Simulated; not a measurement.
# Scatterers in a Co chain started as a zigzag

Aim: how strongly do single defects scatter electrons in this chain?

Method: DFT PBE, plane waves, PAW; relaxation of a chain's period, in the first sound run; inputs show where later runs differ.

Most raw output is cut from this account.

In doubt: warnings of the run leave room for a lower electronic state (step 4), so energies may not be the lowest and differences between runs may mislead.

**1. Starting point**

The cell holds 2 atoms: 2 Co. Its edges and angles: a = 9.000 Å, b = 7.500 Å, c = 4.228 Å, α = 90.0°, β = 90.0°, γ = 90.0°. Vacuum lies along a and b. The structure's axis is c.

**2. Relaxing the period**

Band widths follow the bond lengths, so the chain is relaxed first. The atoms and the third cell vector are free; the box across stays fixed as vacuum. Moments are seeded so that a magnetic state can form if it lies lower. A Fermi-Dirac smearing is set since the result may be a metal. The pressure printed is a third of the stress's trace over the whole box, vacuum included; only the stress along the axis is relaxed.

input.yaml

```yaml
crystal:
  lattice:
    - [9.0, 0.0, 0.0]
    - [0.0, 7.5, 0.0]
    - [0.0, 0.0, 4.2275530746]
  atoms:
    - { symbol: Co, position: [0.437560282, 0.5, 0.0], spin: 2.0 }
    - { symbol: Co, position: [0.562439718, 0.5, 0.5], spin: 2.0 }
magnetization:
  spin_polarized: true
kpoints:
  mp_grid: { grid: [1, 1, 19] }
scf:
  occupations: { method: fermi_dirac, width: 0.05 }
hamiltonian:
  xc: pbe
relax:
  cell: { fix: [a, b, alpha, beta, gamma] }
  max_steps: 60
```

On the command line:

```sh
$ dft run input.yaml --threads 4 --pin off --max-ram 8192MiB --backend cpu --events-out ev --progress --plain --runs-dir out
```

The job ended after 72 s (4 threads of Arm Neoverse V2, shared host; peak memory 0.72 GiB; 4.5 min of CPU time).

Relaxation path:

```
step  energy less that of the first step (eV)  largest force component (eV/Å)  pressure (GPa)  volume (Å³)
   1                                   0.0000                          1.1229           -1.33       285.36
   2                                  -0.2651                          0.3880           -0.94       275.18
   3                                  -0.4751                          0.1121           -0.98       260.91
   4                                  -0.6597                          0.6539           -0.37       246.98
   5                                  -0.8346                          0.1574           -0.62       233.04
   6                                  -0.9362                          0.3697           -0.19       219.15
   7                                  -1.0854                          0.2506           -0.40       205.23
   8                                  -1.2175                          0.1063           -0.47       191.31
   9                                  -1.2930                          0.3761           -0.03       177.57
  10                                  -1.5106                          0.5546            0.04       163.66
  11                                  -1.5105                          0.0278            0.70       149.72
  12                                  -1.4967                          0.7685           -1.04       160.74
  13                                  -1.5492                          0.0953           -0.41       160.37
  14                                  -1.5454                          0.0733            0.46       153.50
  15                                  -1.5591                          0.0287            0.02       156.93
  16                                  -1.5592                          0.0078           -0.01       157.35
 17*                                  -1.5536                          0.0078           -0.02       157.35
```

Relaxation steps marked * repeat the geometry before them on a plane-wave basis chosen anew for their cell, so energy and pressure can jump there. Relaxation steps 11, 12, 14 were tried and not accepted.

Forces are held to the 8 operations that the run works with; a distortion that breaks them can't arise in this run.

```
cell as run  before  after   change
      c (Å)   4.228  2.331  -44.9 %
```

The atoms that moved most (Å, along periodic axes as changes of fractional coordinates times the final cell, across vacuum about the mean position):

```
atom      dx     dy     dz  length
 Co1  -0.407  0.000  0.000   0.407
 Co2   0.407  0.000  0.000   0.407
```

Final coordinates:

```
Co
1.0
     9.00000    0.00000    0.00000
     0.00000    7.50000    0.00000
     0.00000    0.00000    2.33105
Co
2
Direct
  0.39235 0.50000 0.00000
  0.60765 0.50000 0.50000
```

Numbers from this step:

| Property | Result |
| --- | --- |
| energy at zero smearing | -10247.6785 eV |
| total moment | 4.275 μB |
| absolute moment | 4.446 μB |
| cell length along the wire | 2.331 Å |

Site moment by atom:

```
atom  site moment (μB)
 Co1              1.97
 Co2              1.97
```

The cell's length comes to 2.331 Å with an absolute moment of 4.45 μB a cell. That is -45 % against the start, more than a small adjustment.

**3. The wire at its relaxed period**

This step: DFT PBE, plane waves, PAW; channels and complex bands of a perfect chain.

At the relaxed period the Bloch states of the perfect chain are found at each energy: those that move forward count the open channels, and those that decay describe how a disturbance dies away inside the wire itself. An energy step of 0.035 eV is under the 0.039 eV that the program asks for its thermal average at 300 K.

input.yaml, the sections that differ from step 2:

```yaml
crystal:
  lattice:
    - [9.0, 0.0, 0.0]
    - [0.0, 7.5, 0.0]
    - [0.0, 0.0, 2.3310481973]
  atoms:
    - { symbol: Co, position: [0.392352102, 0.5, 0.0], spin: 1.97 }
    - { symbol: Co, position: [0.607647898, 0.5, 0.5], spin: 1.97 }
kpoints:
  mp_grid: { grid: [1, 1, 35] }
output:
  transmission:
    e_range: [-2, 2]
    de: 0.035
    kmesh: [1, 1]
    reduced_basis: true
    leads: [[0, 0]]
# magnetization, scf, hamiltonian: as in step 2
# relax: removed
```

Run time: 54 s. Hardware: 4 threads; peak memory 0.72 GiB; 3.2 min of CPU time.

This step gave:

```
energy at zero smearing                                   : -10247.6833 eV
total moment                                              : 4.176 μB
absolute moment                                           : 4.365 μB
channels at the energy nearest the Fermi level, spin up   : 2
channels at the energy nearest the Fermi level, spin down : 7
conductance of the lead as this run defines it            : 4.383 G₀
band gap                                                  : 0 eV
```

Open channels of the lead against energy, zero at the Fermi level:

```
energy (eV)  spin up  spin down
      -2.00        7          0
      -1.90        6          0
      -1.79        4          0
      -1.69        4          3
      -1.58        4          3
      -1.48        4          1
      -1.37        5          1
      -1.23        5          3
      -1.12        2          4
      -1.02        2          4
      -0.92        2          4
      -0.81        3          5
      -0.70        3          5
      -0.60        2          5
      -0.49        2          5
      -0.39        2          5
      -0.28        2          5
      -0.18        2          6
      -0.07        2          7
      -0.01        2          7
       0.07        2          6
       0.17        2          6
       0.28        2          7
       0.38        2          5
       0.48        2          7
       0.59        2          7
       0.69        2          4
       0.80        2          4
       0.91        2          4
       1.01        3          3
       1.11        3          3
       1.22        3          3
       1.36        3          4
       1.47        3          3
       1.57        4          3
       1.68        4          3
       1.78        4          3
       1.89        4          3
       1.99        4          4
```

Spin up; the slowest values at each energy, most degenerate partners merged, listed up to 1.5 1/Å. Im kz of the slowest decaying states against energy, zero at the Fermi level:

```
energy (eV)  decay 1 (Å⁻¹)  decay 2 (Å⁻¹)  decay 3 (Å⁻¹)  decay 4 (Å⁻¹)
     -2.000          0.258          0.295          0.945           1.22
     -1.790          0.148          0.241          0.253          0.396
     -1.615          0.182          0.245          0.510          0.512
     -1.405          0.150          0.232          0.702          0.716
     -1.195          0.192          0.360          0.829          0.881
     -0.985          0.103          0.168          0.246          0.446
     -0.810          0.226          0.347          0.495          0.991
     -0.600         0.0847          0.264          0.432          0.540
     -0.390          0.183          0.284          0.498          0.575
     -0.215          0.223          0.290          0.544          0.598
     -0.005          0.250          0.287          0.593          0.620
      0.205          0.264          0.273          0.635          0.638
      0.415          0.248          0.268          0.650          0.673
      0.590          0.217          0.263          0.658          0.703
      0.800          0.159          0.248          0.663          0.735
      1.010          0.223          0.664          0.765          0.849
      1.185          0.191          0.663          0.788          0.826
      1.395          0.129          0.657          0.797          0.814
      1.605          0.648          0.768          0.839          0.905
      1.815          0.635          0.738          0.861          0.876
```

Spin down; the slowest values at each energy, most degenerate partners merged, listed up to 1.5 1/Å. Table of Im kz of the slowest decaying states by energy, zero at the Fermi level:

```
energy (eV)  decay 1 (Å⁻¹)  decay 2 (Å⁻¹)  decay 3 (Å⁻¹)  decay 4 (Å⁻¹)
     -2.000         0.0128          0.316          0.373          0.555
     -1.790         0.0840          0.115          0.317          0.320
     -1.615          0.123          0.310          0.450          0.784
     -1.405         0.0908          0.294          0.307          0.326
     -1.195         0.0452          0.266          0.377          0.561
     -0.985          0.217          0.341          0.390          0.747
     -0.810          0.205          0.374          0.691           1.07
     -0.600          0.317          0.326          0.607           1.05
     -0.390          0.225          0.327          0.490           1.00
     -0.215         0.0358          0.309          0.332          0.943
     -0.005         0.0983          0.265          0.845          0.995
      0.205          0.190          0.340          0.661          0.966
      0.415          0.273          0.459          0.936          0.966
      0.590          0.485          0.493          0.911          0.954
      0.800          0.217          0.311          0.636          0.716
      1.010          0.048          0.311          0.400          0.746
      1.185         0.0645          0.371          0.445          0.820
      1.395          0.432          0.484          0.791          0.895
      1.605         0.0751          0.484          0.512          0.759
      1.815         0.0704          0.529          0.532          0.728
```

Site moment by atom:

```
atom  site moment (μB)
 Co1              1.95
 Co2              1.95
```

By hand: the program gives 5.0310 × 10^14 S/m² over the cell's cross-section of 67.50 Å² = 6.750 × 10^-19 m², so one cell conducts 3.396 × 10^-4 S. Divided by G0 = 2e²/h = 7.748 × 10^-5 S this is 4.38 G0, a resistance of 2.94 kΩ.

At the computed energy nearest the Fermi level there are 2 spin-up and 7 spin-down channels, and the thermal average gives 4.38 G₀.

**4. The open system**

This step: DFT PBE, plane waves, PAW; transmission of a junction in a chain.

System of this step: Co chain started as a zigzag, abrupt collinear domain wall. The cell holds 16 atoms: 16 Co. Cell: a = 9.000 Å, b = 7.500 Å, c = 18.648 Å, α = 90.0°, β = 90.0°, γ = 90.0°. Vacuum lies along a and b. The structure's axis is c.

The cell is now read as a scatterer between two semi-infinite leads, named by two sites one period apart. The scattering states in its self-consistent potential are matched to the leads' states at each energy. One point across is taken, as for a wire in vacuum.

input.yaml

```yaml
crystal:
  lattice:
    - [9.0, 0.0, 0.0]
    - [0.0, 7.5, 0.0]
    - [0.0, 0.0, 18.648385578]
  atoms:
    - { symbol: Co, position: [0.392352102, 0.5, 0.0], spin: 1.97 }
    - { symbol: Co, position: [0.607647898, 0.5, 0.0625], spin: 1.97 }
    - { symbol: Co, position: [0.392352102, 0.5, 0.125], spin: 1.97 }
    - { symbol: Co, position: [0.607647898, 0.5, 0.1875], spin: 1.97 }
    - { symbol: Co, position: [0.392352102, 0.5, 0.25], spin: 1.97 }
    - { symbol: Co, position: [0.607647898, 0.5, 0.3125], spin: 1.97 }
    - { symbol: Co, position: [0.392352102, 0.5, 0.375], spin: 1.97 }
    - { symbol: Co, position: [0.607647898, 0.5, 0.4375], spin: 1.97 }
    - { symbol: Co, position: [0.392352102, 0.5, 0.5], spin: -1.97 }
    - { symbol: Co, position: [0.607647898, 0.5, 0.5625], spin: -1.97 }
    - { symbol: Co, position: [0.392352102, 0.5, 0.625], spin: -1.97 }
    - { symbol: Co, position: [0.607647898, 0.5, 0.6875], spin: -1.97 }
    - { symbol: Co, position: [0.392352102, 0.5, 0.75], spin: -1.97 }
    - { symbol: Co, position: [0.607647898, 0.5, 0.8125], spin: -1.97 }
    - { symbol: Co, position: [0.392352102, 0.5, 0.875], spin: -1.97 }
    - { symbol: Co, position: [0.607647898, 0.5, 0.9375], spin: -1.97 }
magnetization:
  spin_polarized: true
kpoints:
  mp_grid: { grid: [1, 1, 7] }
scf:
  occupations: { method: fermi_dirac, width: 0.05 }
hamiltonian:
  xc: pbe
output:
  transmission:
    e_range: [-2, 2]
    de: 0.035
    kmesh: [1, 1]
    reduced_basis: true
    leads: [[2, 4], [10, 12]]
  write_potential: true
  write_density: true
  volumetric_format: npy
```

Elapsed: 51 min, on 4 threads; peak memory 6.5 GiB; 3.3 h of CPU time.

Numbers from this step:

| Property | Result |
| --- | --- |
| energy at zero smearing | -81980.3582 eV |
| absolute moment | 33.71 μB |
| transmission at the energy nearest the Fermi level, spin up | 1.290 |
| transmission at the energy nearest the Fermi level, spin down | 1.522 |
| channels at the energy nearest the Fermi level, spin down | 5 |
| step of the lead's Hamiltonian | 49.6 meV |
| conductance of the junction | 1.343 G₀ |

The transmission by energy, zero at the Fermi level:

```
energy (eV)  spin up  spin down
     -2.000        0          0
     -1.895        0          0
     -1.790        0          0
     -1.685    0.514      0.243
     -1.615    0.399      0.508
     -1.510    0.813      0.826
     -1.405    0.496      0.494
     -1.300     1.11       1.08
     -1.195     1.18       1.06
     -1.090    0.645      0.644
     -0.985    0.684      0.834
     -0.915    0.994       1.00
     -0.810    1.000      0.892
     -0.740     1.80       1.78
     -0.705     1.76       1.76
     -0.670     1.81       1.21
     -0.600     1.74       1.78
     -0.495     1.76       1.75
     -0.390     1.69       1.68
     -0.285     1.42       1.42
     -0.215     1.64       1.58
     -0.110     1.58       1.65
     -0.005     1.29       1.52
      0.100     1.25       1.28
      0.135     1.73       1.77
      0.205     1.23       1.21
      0.310     1.77       1.76
      0.415     1.92       1.93
      0.450     1.96       1.90
      0.485     1.94       1.95
      0.590     1.90       1.82
      0.625     1.90       1.81
      0.695     1.80       1.53
      0.800     1.97       1.97
      0.905     1.97       1.97
      1.010     1.98       1.98
      1.115     1.99       2.00
      1.185     2.00       2.02
      1.290     2.01       2.07
      1.395     2.21       2.18
      1.500     2.98       2.98
      1.605     2.99       2.99
      1.710     2.99       2.99
      1.815     2.99       2.99
      1.885     2.99       2.99
```

Open channels of the lead against energy, zero at the Fermi level:

```
energy (eV)  spin up  spin down
      -2.00        4          0
      -1.90        3          0
      -1.79        4          0
      -1.69        4          1
      -1.58        2          3
      -1.48        5          1
      -1.37        5          1
      -1.23        3          4
      -1.12        2          4
      -1.02        2          2
      -0.92        3          3
      -0.81        1          5
      -0.70        3          5
      -0.60        2          5
      -0.49        2          5
      -0.39        2          5
      -0.28        2          4
      -0.18        2          3
      -0.07        2          5
      -0.01        2          5
       0.07        2          6
       0.17        2          4
       0.28        2          5
       0.38        2          6
       0.48        2          7
       0.59        2          5
       0.69        2          3
       0.80        2          4
       0.91        2          4
       1.01        2          4
       1.11        3          3
       1.22        3          3
       1.36        3          2
       1.47        3          3
       1.57        4          3
       1.68        4          3
       1.78        4          3
       1.89        4          3
       1.99        4          4
```

Site moment by atom:

```
atom  site moment (μB)
 Co1              1.73
 Co2              1.88
 Co3              1.94
 Co4              1.93
 Co5              1.93
 Co6              1.94
 Co7              1.88
 Co8              1.73
 Co9             -1.73
Co10             -1.88
Co11             -1.94
Co12             -1.93
Co13             -1.93
Co14             -1.94
Co15             -1.88
Co16             -1.73
```

By hand: the program gives 1.5414 × 10^14 S/m² over the cell's cross-section of 67.50 Å² = 6.750 × 10^-19 m², so one cell conducts 1.040 × 10^-4 S. Divided by G0 = 2e²/h = 7.748 × 10^-5 S this is 1.34 G0, a resistance of 9.61 kΩ.

The conductance is 1.34 G₀, with 2 spin-up and 5 spin-down channels open in the lead. The lead's Hamiltonian steps by 49.6 meV, which the program calls too much for a lead. The largest term of the program's error estimate is 20 %.

(Part 1 of 2 ends here.)

[Logs are printed without paths, hosts, clocks, repeated set-up lines and the standing remarks that a program may print on its own settings, such as how far it seeks lower states.]

[Hosts, paths, dates, database ids (printed as entryN), source tags and the programs' standing remarks are cut or masked in the printed files.]
